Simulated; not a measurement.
**Decaying states in the gap of Bi2Te2ICl**

Aim: relax a made-up compound, Bi2Te2ICl, and see how good a tunnel barrier it would be. It is built by putting I for Br, Te for O in the Bi2BrClO2 structure of space group P4mm, with the volume rescaled by atomic radii. The parent structure comes from the Materials Project.

Calculated with an electronic-structure code; PBE DFT, plane waves, PAW files, in the first sound run; inputs show where later runs differ.

This is a report of a sequence of runs, with most program output left out.

The structure was built from a prototype and need not be the compound's stable phase.

**1. Starting point**

Symmetry: P4mm, No. 99, tetragonal system. Conventional cell: a = 4.458 Å, b = 4.458 Å, c = 8.864 Å, α = 90.00°, β = 90.00°, γ = 90.00°. Nearest to Bi lie 4 Te at 2.65 Å and 4 I at 3.62 Å. Nearest to Bi lie 4 Te at 2.65 Å. I has 4 Bi at 3.62 Å nearest. Nearest to Cl lie 4 Bi at 3.50 Å. Nearest to Te lie 4 Bi at 2.65 Å and 4 Te at 3.15 Å. It derives from Bi2BrClO2. I for Br, Te for O in the Bi2BrClO2 structure of space group P4mm. Farther neighbours and most contacts between anions are not listed.

Structure file:

```cif
data_structure
_symmetry_space_group_name_H-M 'P4mm'
_symmetry_Int_Tables_number 99
_cell_length_a 4.4580
_cell_length_b 4.4580
_cell_length_c 8.8640
_cell_angle_alpha 90.000
_cell_angle_beta 90.000
_cell_angle_gamma 90.000
_cell_volume 176.16
loop_
_atom_site_label
_atom_site_type_symbol
_atom_site_symmetry_multiplicity
_atom_site_Wyckoff_symbol
_atom_site_fract_x
_atom_site_fract_y
_atom_site_fract_z
_atom_site_occupancy
Bi1 Bi 1 b 0.50000 0.50000 0.84251 1
Bi2 Bi 1 a 0.00000 0.00000 0.16699 1
I1 I 1 a 0.00000 0.00000 0.64219 1
Cl1 Cl 1 b 0.50000 0.50000 0.33964 1
Te1 Te 2 c 0.00000 0.50000 0.00433 1
```

**2. Relaxing the new crystal**

The substituted atoms don't fit the parent's cell, so cell and atoms relax together. A small smearing keeps the run stable in case the gap closes on the way.

File input.yaml:

```yaml
crystal:
  lattice:
    - [4.4580040546, 0.0, 0.0]
    - [0.0, 4.4580040546, 0.0]
    - [0.0, 0.0, 8.8639634871]
  atoms:
    - { symbol: Bi, position: [0.5, 0.5, 0.842513] }
    - { symbol: Bi, position: [0.0, 0.0, 0.166988] }
    - { symbol: I, position: [0.0, 0.0, 0.64219] }
    - { symbol: Cl, position: [0.5, 0.5, 0.339643] }
    - { symbol: Te, position: [0.0, 0.5, 0.004333] }
    - { symbol: Te, position: [0.5, 0.0, 0.004333] }
kpoints:
  mp_grid: { grid: [6, 6, 4] }
scf:
  occupations: { method: gaussian, width: 0.03 }
hamiltonian:
  xc: pbe
output:
  forces: true
  stress: true
relax:
  f_tol: 0.02
  max_steps: 60
  cell: {}
```

Run with:

```console
$ dft run input.yaml --threads 2 --pin off --max-ram 4096MiB --backend cpu --events-out ev --progress --plain --runs-dir out
```

The job ended after 4.5 min (2 threads of Intel Xeon 6975P-C (Granite Rapids), shared host; peak memory 0.75 GiB).

Step by step (22 of 28):

```
step  energy less that of the first step (eV)  largest force component (eV/Å)  pressure (GPa)  volume (Å³)
   1                                   0.0000                          8.1698           28.03       176.16
   2                                  -3.9051                          3.4123           13.29       188.92
   4                                  -6.0619                          0.5099            1.19       219.07
   5                                  -6.2278                          0.2730           -0.42       221.27
   6                                  -6.3142                          0.2477           -0.03       212.56
   7                                  -6.3406                          0.1751            0.03       210.99
   9                                  -6.4133                          0.2052            0.65       205.39
  10                                  -6.4572                          0.1227            0.79       205.95
  11                                  -6.3851                          0.5502           -1.59       220.42
  13                                  -6.4688                          0.3098            0.23       212.16
  14                                  -6.4785                          0.0328           -0.08       211.87
  15                                  -6.4788                          0.0036            0.01       211.77
 16*                                  -6.5936                          0.0053            1.00       211.77
  18                                  -6.7061                          0.1871            0.33       221.82
  19                                  -6.7832                          0.3832            0.12       229.81
  20                                  -6.8489                          0.1026            0.18       235.48
  22                                  -6.8778                          0.0919            0.05       245.81
  23                                  -6.8799                          0.0255           -0.05       245.22
  24                                  -6.8802                          0.0052            0.01       244.70
 25*                                  -6.8973                          0.0043            0.16       244.70
  27                                  -6.9009                          0.0052            0.01       246.83
 28*                                  -6.9011                          0.0052            0.00       246.83
```

Relaxation steps marked * repeat the geometry before them on a plane-wave basis chosen anew for their cell, so energy and pressure can jump there. Other such steps can lie between the rows shown. Relaxation steps 11, 13 were tried and not accepted.

Forces are held to the 8 operations that the run works with; a distortion that breaks them can't arise in this run.

```
     cell as run  before  after   change
           a (Å)   4.458  6.018  +35.0 %
           b (Å)   4.458  6.018  +35.0 %
           c (Å)   8.864  6.815  -23.1 %
volume (Å³/atom)   29.36  41.14  +40.1 %
```

The atoms that moved most (Å, as changes of fractional coordinates times the final cell):

```
atom     dx     dy      dz  length
 Cl4  0.000  0.000   0.926   0.926
  I3  0.000  0.000  -0.585   0.585
 Bi2  0.000  0.000  -0.226   0.226
 Te5  0.000  0.000  -0.065   0.065
 Te6  0.000  0.000  -0.065   0.065
 Bi1  0.000  0.000   0.015   0.015
```

Final coordinates:

```xyz
6
Lattice="6.0181 0.0000 0.0000 0.0000 6.0181 0.0000 0.0000 0.0000 6.8151" Properties=species:S:1:pos:R:3 pbc="T T T"
Bi    3.0091    3.0091    5.7571
Bi    0.0000    0.0000    0.9119
I     0.0000    0.0000    3.7915
Cl    3.0091    3.0091    3.2404
Te    0.0000    3.0091   -0.0354
Te    3.0091    0.0000   -0.0354
```

This step gave:

| Quantity | Value |
| --- | --- |
| free energy | -47347.3442 eV |
| Fermi energy | 5.312 eV |
| pressure | 0.004777 GPa |

The largest force component on a free atom ends at 0.0052 eV/Å.

**3. The bulk crystal and its band edges**

The energy window and the wavevectors of the next steps follow from the band edges, so these are searched first, off the mesh as well.

File input.yaml:

```yaml
crystal:
  lattice:
    - [6.0181429844, 0.0, 0.0]
    - [0.0, 6.0181429844, 0.0]
    - [0.0, 0.0, 6.8151023526]
  atoms:
    - { symbol: Bi, position: [0.5, 0.5, 0.8447594279] }
    - { symbol: Bi, position: [0.0, 0.0, 0.1338074969] }
    - { symbol: I, position: [0.0, 0.0, 0.5563336173] }
    - { symbol: Cl, position: [0.5, 0.5, 0.475476434] }
    - { symbol: Te, position: [0.0, 0.5, -0.005188488] }
    - { symbol: Te, position: [0.5, 0.0, -0.005188488] }
kpoints:
  mp_grid: { grid: [6, 6, 4] }
  band_path: { path: [VBM, CBM], npoints: 30 }
scf:
  occupations: { method: fixed }
hamiltonian:
  xc: pbe
output:
  eigenvalues: true
  write_potential: true
  write_density: true
  volumetric_format: npy
  elf: true
```

Wall time 54 s (2 threads); peak memory 0.8 GiB; 1.8 min of CPU time.

This step gave:

```yaml
free_energy: -47347.3443 eV
fermi_energy: 4.994 eV
gap_on_the_k_mesh: 0.6381 eV
gap_on_path: 0.6352 eV, by band count; negative where bands overlap
direct_gap_on_path: 0.8408 eV
edge_places_on_path: 0, 0.5155 1/A along the path
```

The electronic bands at the labelled points (eV, zero at the Fermi level (highest filled level under fixed occupations); v1 is the highest filled band, c1 the lowest empty one):

```
  point     v4     v3     v2     v1    c1    c2    c3    c4
    VBM  -0.42  -0.36  -0.32   0.00  1.05  1.05  2.00  2.00
halfway  -0.78  -0.67  -0.40  -0.36  0.98  1.47  1.64  1.97
    CBM  -1.17  -1.01  -0.35  -0.21  0.64  0.96  2.14  2.27
```

Valence density in the ac plane at fractional y = 0.000, with atoms of Bi and I and Te within 0.2 Å of it. It is the smooth field of the valence electrons, not physical close to the nuclei.

Values in e/Å³, 10 rows by 16 columns, each cell a mean:
```
 0  0  0  0  0  0  2  7  8  4  1  0  0  0  0  0
 0  0  0  0  0  0  0  1  1  0  0  0  0  0  0  0
 0  0  0  0  0  0  0  0  0  0  0  0  0  0  0  0
 6  3  1  0  0  0  0  0  0  0  0  0  0  0  1  5
15  6  1  0  0  0  0  0  0  0  0  0  0  1  3 11
 2  1  0  0  0  0  0  0  0  0  0  0  0  0  1  2
 0  0  0  0  0  0  0  0  0  0  0  0  0  0  0  0
 3  2  1  0  0  0  0  0  0  0  0  0  0  0  1  2
 7  5  1  0  0  0  0  1  1  1  0  0  0  1  3  6
 3  2  1  0  0  1  2  8 11  5  1  0  0  0  1  3
```
Columns run along a (6.0 Å), rows up along c (6.8 Å). Atoms in or near the plane, at fractional coordinates: Bi at (0.00, 0.13), I at (0.00, 0.56), Te at (0.50, 0.99).

ELF in the ac plane at fractional y = 0.000, with atoms of Bi and I and Te within 0.2 Å of it. It is the smooth field of the valence electrons, not physical close to the nuclei.

Ten even steps from '0' (0.00) to '9' (0.79), each cell a mean:
```
54335751003674345
22124765335763112
00002687777851000
33101378998520123
77631136775201477
78873002321015888
57897200000059986
34799510000279863
44799610000389862
35799510000379874
67886300000147876
77753000000014677
55421000110001345
44431124653112344
34542368987423454
12544688889744541
22545786667864541
24545763125774453
55446751003674455
```
Columns run along a (6.0 Å), rows up along c (6.8 Å). Atoms in or near the plane, at fractional coordinates: Bi at (0.00, 0.13), I at (0.00, 0.56), Te at (0.50, 0.99).

Electrostatic potential energy in the ac plane at fractional y = 0.000, with atoms of Bi and I and Te within 0.2 Å of it. With pseudopotentials it is smooth inside the atoms' cores, unlike the true potential.

Values in eV, 10 rows by 16 columns, each cell a mean:
```
  1   3   6   7   6  -4  -7   9  12   2 -10   2   7   7   4   2
  8   8   9   9   9   6   1  -3  -4  -2   4   8   9   9   8   8
 -1   2   6   9  10  10  10   9   9   9  10  10   9   8   4   0
 -1  -9  -7   5   9  10  11  11  11  11  11  10   8   0 -11  -5
 16   0 -12   3   9  10  11  11  11  11  11  10   7  -5 -10  11
-10  -9  -1   7  10  10  11  11  11  11  11  10   9   4  -6 -10
 -1   2   5   8   9  10  10  10  10  10  10  10   9   7   4   0
-42 -29  -7   3   7   9   9   8   8   9   9   8   6  -1 -17 -38
-60 -60 -26  -1   5   5  -2  -6  -6  -5   2   6   3  -9 -47 -60
-43 -32  -8   3   4  -6  -5  14  16   7 -10   1   4  -1 -19 -40
```
Columns run along a (6.0 Å; values clipped at the 3rd and 97th percentile), rows up along c (6.8 Å). Atoms in or near the plane, at fractional coordinates: Bi at (0.00, 0.13), I at (0.00, 0.56), Te at (0.50, 0.99).

The searched edges give 0.635 eV, against 0.638 eV on the mesh.

(Continued in part 2 of 3.)

[Logs are printed without paths, hosts, clocks, repeated set-up lines and the standing remarks that a program may print on its own settings, such as how far it seeks lower states.]

[Hosts, paths, dates, database ids (printed as entryN), source tags and the programs' standing remarks are cut or masked in the printed files.]
